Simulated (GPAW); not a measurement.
# 1 ML V on Au(111), fcc site, 1 substrate layers: a ladder in the k mesh, part 2 of 2

Two starts of 1 ML V on Au(111), fcc site, 1 substrate layers are run at each rung of the k mesh. Which rung is enough?

GPAW 26.7.0; revPBE; plane waves with GPAW's PAW setups, scalar-relativistic.

So far, largest spin moment in the augmentation sphere (μB): step 2 (rung 1 (mesh 4×4×1), start ferro +) 1.58; step 4 (rung 2 (mesh 6×6×1), start ferro +) 1.66; step 5 (rung 2 (mesh 6×3×1), start antiferro q=(0,1/2,0) +-) 2.19; step 6 (rung 3 (mesh 8×8×1), start ferro +) 1.76; step 7 (rung 3 (mesh 8×4×1), start antiferro q=(0,1/2,0) +-) 2.16.

### Step 8. Rung 4 (mesh 10×10×1), start ferro +

Input file order1.py:

```python
import json
import numpy as np
from ase import Atoms
from ase.parallel import paropen, parprint
from gpaw import GPAW

atoms = Atoms(['Au', 'V'],
    cell=[[2.877925, 0.0, 0.0],
         [-1.438962, 2.492356, 0.0],
         [0.0, 0.0, 16.227513]],
    scaled_positions=[[0.0, 0.0, 0.431366],
         [0.666667, 0.333333, 0.568634]],
    pbc=True,
    magmoms=[0.0, 1.5])
atoms.calc = GPAW(mode={'name': 'pw', 'ecut': 550},
    xc='revPBE',
    kpts={'size': (10, 10, 1), 'gamma': True},
    occupations={'name': 'fermi-dirac', 'width': 0.05},
    convergence={'density': 1e-05, 'energy': 1e-05},
    maxiter=200,
    symmetry={'tolerance': 1e-4},
    txt='order1.txt')
e = atoms.get_potential_energy(force_consistent=True)
res = {'free_energy': e, 'energy_sigma0': atoms.get_potential_energy(), 'fermi_energy': atoms.calc.get_fermi_level()}
res['moments'] = atoms.get_magnetic_moments().tolist()
res['total'] = atoms.get_magnetic_moment()
parprint('site moments (muB):', np.round(res['moments'], 3))
parprint(f"total moment: {res['total']:.3f} muB")
parprint(f'free energy: {e:.6f} eV')
atoms.calc.write('order1.gpw')
with paropen('results.json', 'w') as f:
    json.dump(res, f)
```

Run with:

```console
> OMP_NUM_THREADS=1 mpirun -n 2 gpaw python order1.py > order1.log
```

Numbers of over 12 decimals in the logs are rounded to 6 here.

The log of the run:

```text
site moments (muB): [0.032 1.688]
total moment: 2.257 muB
free energy: -9.140437 eV

--- order1.txt ---
Input parameters:
  mode=PW(ecut=550),
  convergence={'density': 1e-05, 'energy': 1e-05},
  kpts=MonkhorstPack(size=(10, 10, 1), gamma=True),
  maxiter=200,
  occupations=Occupations(name='fermi-dirac', width=0.05),
  symmetry=Symmetry(tolerance=0.0001),
  xc=XC(name='revPBE')

Diagonalizing LCAO Hamiltonian
[...]
|          7 |        -4.780 |     1.000 |        -4.756 |     1.000 |
|          8 |        -3.510 |     1.000 |        -3.409 |     1.000 |
[...]
|         16 |         0.426 |     0.000 |         2.044 |     0.000 |
|         17 |         3.524 |     0.000 |         3.792 |     0.000 |
|         18 |         3.752 |     0.000 |         4.044 |     0.000 |
|         19 |         5.603 |     0.000 |         5.796 |     0.000 |

No gap
No difference between direct/indirect transitions

[key lines of the parts left out:]
Free energy:      -9.140437
Converged in 21 steps
dipole moment: (-2.547954, -9.959561, 0.014200)  # |e|*Ang
Fermi level: -0.292
```

Elapsed: 50 s, on 2 MPI ranks of Arm Neoverse N1, shared host; peak memory 0.47 GiB; 99 s of CPU time.

This step gave:

```
magnetization  : 2.257 μB
final state    : ferromagnetic
largest moment : 1.688 μB
```

The largest moment moves by -0.07 μB from rung 3, at 1.2 times its CPU time.

### Step 9. Rung 4 (mesh 10×5×1), start antiferro q=(0,1/2,0) +-

Input file order2.py:

```python
import json
import numpy as np
from ase import Atoms
from ase.parallel import paropen, parprint
from gpaw import GPAW

atoms = Atoms(['Au', 'Au', 'V', 'V'],
    cell=[[2.877925, 0.0, 0.0],
         [-2.877924, 4.984712, 0.0],
         [0.0, 0.0, 16.227513]],
    scaled_positions=[[0.0, 0.0, 0.431366],
         [0.0, 0.5, 0.431366],
         [0.666667, 0.1666665, 0.568634],
         [0.666667, 0.6666665, 0.568634]],
    pbc=True,
    magmoms=[0.0, 0.0, 1.5, -1.5])
atoms.calc = GPAW(mode={'name': 'pw', 'ecut': 550},
    xc='revPBE',
    kpts={'size': (10, 5, 1), 'gamma': True},
    occupations={'name': 'fermi-dirac', 'width': 0.05},
    convergence={'density': 1e-05, 'energy': 1e-05},
    maxiter=200,
    symmetry={'tolerance': 1e-4},
    txt='order2.txt')
e = atoms.get_potential_energy(force_consistent=True)
res = {'free_energy': e, 'energy_sigma0': atoms.get_potential_energy(), 'fermi_energy': atoms.calc.get_fermi_level()}
res['moments'] = atoms.get_magnetic_moments().tolist()
res['total'] = atoms.get_magnetic_moment()
parprint('site moments (muB):', np.round(res['moments'], 3))
parprint(f"total moment: {res['total']:.3f} muB")
parprint(f'free energy: {e:.6f} eV')
atoms.calc.write('order2.gpw')
with paropen('results.json', 'w') as f:
    json.dump(res, f)
```

Run with:

```console
> OMP_NUM_THREADS=1 mpirun -n 2 gpaw python order2.py > order2.log
```

The log of the run:

```text
site moments (muB): [ 0.01  -0.01   2.157 -2.157]
total moment: -0.000 muB
free energy: -18.573015 eV

--- order2.txt ---
Input parameters:
  mode=PW(ecut=550),
  convergence={'density': 1e-05, 'energy': 1e-05},
  kpts=MonkhorstPack(size=(10, 5, 1), gamma=True),
  maxiter=200,
  occupations=Occupations(name='fermi-dirac', width=0.05),
  symmetry=Symmetry(tolerance=0.0001),
  xc=XC(name='revPBE')

[...]
|         18 |        -3.288 |     1.000 |        -3.288 |     1.000 |
[...]
|         28 |         0.975 |     0.000 |         0.975 |     0.000 |
|         29 |         1.860 |     0.000 |         1.860 |     0.000 |
|         30 |         2.284 |     0.000 |         2.284 |     0.000 |
|        ... |               |           |               |           |
|         32 |         2.681 |     0.000 |         2.681 |     0.000 |

No gap
No difference between direct/indirect transitions

[key lines of the parts left out:]
Free energy:     -18.573015
Converged in 20 steps
dipole moment: (-5.196361, -19.893535, -0.032503)  # |e|*Ang
Fermi level: -0.426
```

Elapsed: 4.7 min, on 2 MPI ranks; peak memory 0.79 GiB.

Numbers from this step:

| Item | Value |
| --- | --- |
| magnetization | 0 μB |
| final state | antiferromagnetic |
| largest moment | 2.157 μB |

This start lies -146.1 meV a seeded atom from the first, a change of -3.0 meV since rung 3; its largest moment is 2.16 μB.

### Step 10. Rung 5 (mesh 14×14×1), start ferro +

order1.py is the script of step 8 with these lines changed:

```diff
@@ -16,3 +16,3 @@
     xc='revPBE',
-    kpts={'size': (10, 10, 1), 'gamma': True},
+    kpts={'size': (14, 14, 1), 'gamma': True},
     occupations={'name': 'fermi-dirac', 'width': 0.05},
```

Run with:

```console
> OMP_NUM_THREADS=1 mpirun -n 2 gpaw python order1.py > order1.log
```

The log of the run:

```text
site moments (muB): [0.039 1.73 ]
total moment: 2.321 muB
free energy: -9.142131 eV

--- order1.txt ---
Input parameters:
  mode=PW(ecut=550),
  convergence={'density': 1e-05, 'energy': 1e-05},
  kpts=MonkhorstPack(size=(14, 14, 1), gamma=True),
  maxiter=200,
  occupations=Occupations(name='fermi-dirac', width=0.05),
  symmetry=Symmetry(tolerance=0.0001),
  xc=XC(name='revPBE')

Diagonalizing LCAO Hamiltonian
[...]
|          7 |        -4.801 |     1.000 |        -4.771 |     1.000 |
|          8 |        -3.521 |     1.000 |        -3.424 |     1.000 |
[...]
|         16 |         0.439 |     0.000 |         2.060 |     0.000 |
|         17 |         3.530 |     0.000 |         3.791 |     0.000 |
|         18 |         3.747 |     0.000 |         4.045 |     0.000 |
|         19 |         5.604 |     0.000 |         5.797 |     0.000 |

No gap
No difference between direct/indirect transitions

[key lines of the parts left out:]
Free energy:      -9.142131
Converged in 21 steps
dipole moment: (-2.545595, -9.961091, 0.012283)  # |e|*Ang
Fermi level: -0.300
```

Run time: 77 s. Hardware: 2 MPI ranks; peak memory 0.5 GiB; 2.6 min of CPU time.

This step gave:

```yaml
magnetization: 2.321 μB
final_state: ferromagnetic
largest_moment: 1.730 μB
```

The largest moment moves by +0.04 μB from rung 4, at 1.6 times its CPU time.

### Step 11. Rung 5 (mesh 14×7×1), start antiferro q=(0,1/2,0) +-

order2.py is the script of step 9 with these lines changed:

```diff
@@ -18,3 +18,3 @@
     xc='revPBE',
-    kpts={'size': (10, 5, 1), 'gamma': True},
+    kpts={'size': (14, 7, 1), 'gamma': True},
     occupations={'name': 'fermi-dirac', 'width': 0.05},
```

Run with:

```console
> OMP_NUM_THREADS=1 mpirun -n 2 gpaw python order2.py > order2.log
```

The log of the run:

```text
site moments (muB): [ 0.012 -0.012  2.162 -2.162]
total moment: 0.000 muB
free energy: -18.583047 eV

--- order2.txt ---
Input parameters:
  mode=PW(ecut=550),
  convergence={'density': 1e-05, 'energy': 1e-05},
  kpts=MonkhorstPack(size=(14, 7, 1), gamma=True),
  maxiter=200,
  occupations=Occupations(name='fermi-dirac', width=0.05),
  symmetry=Symmetry(tolerance=0.0001),
  xc=XC(name='revPBE')

[...]
|         18 |        -3.281 |     1.000 |        -3.281 |     1.000 |
[...]
|         28 |         0.984 |     0.000 |         0.984 |     0.000 |
|         29 |         1.866 |     0.000 |         1.866 |     0.000 |
|         30 |         2.293 |     0.000 |         2.293 |     0.000 |
|        ... |               |           |               |           |
|         32 |         2.706 |     0.000 |         2.706 |     0.000 |

No gap
No difference between direct/indirect transitions

[key lines of the parts left out:]
Free energy:     -18.583047
Converged in 20 steps
dipole moment: (-5.193717, -19.894977, -0.031835)  # |e|*Ang
Fermi level: -0.441
```

The job ended after 8.7 min (2 MPI ranks; peak memory 1 GiB).

Numbers from this step:

```yaml
magnetization: 0 μB
final_state: antiferromagnetic
largest_moment: 2.162 μB
```

This start lies -149.4 meV a seeded atom from the first, a change of -3.3 meV since rung 4; its largest moment is 2.16 μB.

### Step 12. The rungs together

Ladder, by row:

| rung | mesh | state from the first start | state from the second start | second less first (meV a seeded atom) | moment, first (μB) | moment, second (μB) | CPU time (s) |
| --- | --- | --- | --- | --- | --- | --- | --- |
| 1 | 4x4x1 | ferromagnetic | antiferromagnetic | -178.9 | 1.583 | 2.147 | 228.2 |
| 2 | 6x6x1 | ferromagnetic | antiferromagnetic | -127.2 | 1.657 | 2.192 | 288.9 |
| 3 | 8x8x1 | ferromagnetic | antiferromagnetic | -143.1 | 1.759 | 2.163 | 539.2 |
| 4 | 10x10x1 | ferromagnetic | antiferromagnetic | -146.1 | 1.688 | 2.157 | 668.3 |
| 5 | 14x14x1 | ferromagnetic | antiferromagnetic | -149.4 | 1.73 | 2.162 | 1202 |

### Step 13. What came out

| Quantity | Value |
| --- | --- |
| range of the moment in the table, second start | 2.15 to 2.19 μB |
| range of CPU time | 3.8 min to 20 min |
| range of the energy difference | -179 to -127 meV a seeded atom |
| first rung from which all stay within 7.5 meV of the last | 3 |

What this shows: From rung 3 on the result stays within 6.3 meV of the last rung, inside the margin of 7.5 meV set for it, at 45 % of the last rung's cost. The second start ends lower on every rung of the table; whether functional and cell give the true order is another question.

[Logs and program files are shortened in this print: banners, set-up blocks, solver, clock and traceback lines can be left out without a mark of their own.]

[Logs are printed without paths, hosts, clocks, repeated set-up lines and the standing remarks that a program may print on its own settings, such as how far it seeks lower states.]

[Hosts, paths, dates, database ids (printed as entryN), source tags and the programs' standing remarks are cut or masked in the printed files.]

[Where a cell is said to come from a database of computed structures, the database is the Materials Project.]
